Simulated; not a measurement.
```cif
data_lascseo2
_symmetry_space_group_name_H-M 'P3m1'
_symmetry_Int_Tables_number 156
_cell_length_a 3.8458
_cell_length_b 3.8458
_cell_length_c 6.6845
_cell_angle_alpha 90.000
_cell_angle_beta 90.000
_cell_angle_gamma 120.000
_cell_volume 85.62
loop_
_atom_site_label
_atom_site_type_symbol
_atom_site_symmetry_multiplicity
_atom_site_Wyckoff_symbol
_atom_site_fract_x
_atom_site_fract_y
_atom_site_fract_z
_atom_site_occupancy
La1 La 1 b 0.33333 0.66667 0.28681 1
Sc1 Sc 1 c 0.66667 0.33333 0.70420 1
Se1 Se 1 a 0.00000 0.00000 0.97217 1
O1 O 1 b 0.33333 0.66667 0.64014 1
O2 O 1 c 0.66667 0.33333 0.39668 1
_calc_subject 'LaScSeO2 (built on the sites of a database entry of La2SeO2): the cell at rest'
_calc_method 'DFT PBEsol, scalar-relativistic, plane waves, PAW'
_calc_program 'unnamed code'
_calc_settings_of_one_run 'cutoff 420 eV, 9×9×4 k-mesh, fixed occupations'
_calc_cost '4 runs, 43 s in all on 8 threads of Arm Neoverse N1, shared host (the runs of this entry)'
_calc_notes 'The structure was built from a prototype and need not be the compound’s stable phase. Spin-orbit coupling is left out, which can matter for the heavy elements here. The starting cell was built on a prototype and not taken from a measurement, so the phase need not exist.'
_calc_space_group_after_relaxation_within_0p01_a 'P3m1'
_calc_lattice_constant_a '3.846 Å'
_calc_lattice_constant_b '3.846 Å'
_calc_lattice_constant_c '6.684 Å'
_calc_volume_per_atom '17.1 Å³'
_calc_gap_on_the_k_mesh '1.94 eV'
```

[Logs are printed without paths, hosts, clocks, repeated set-up lines and the standing remarks that a program may print on its own settings, such as how far it seeks lower states.]

[Hosts, paths, dates, database ids (printed as entryN), source tags and the programs' standing remarks are cut or masked in the printed files.]
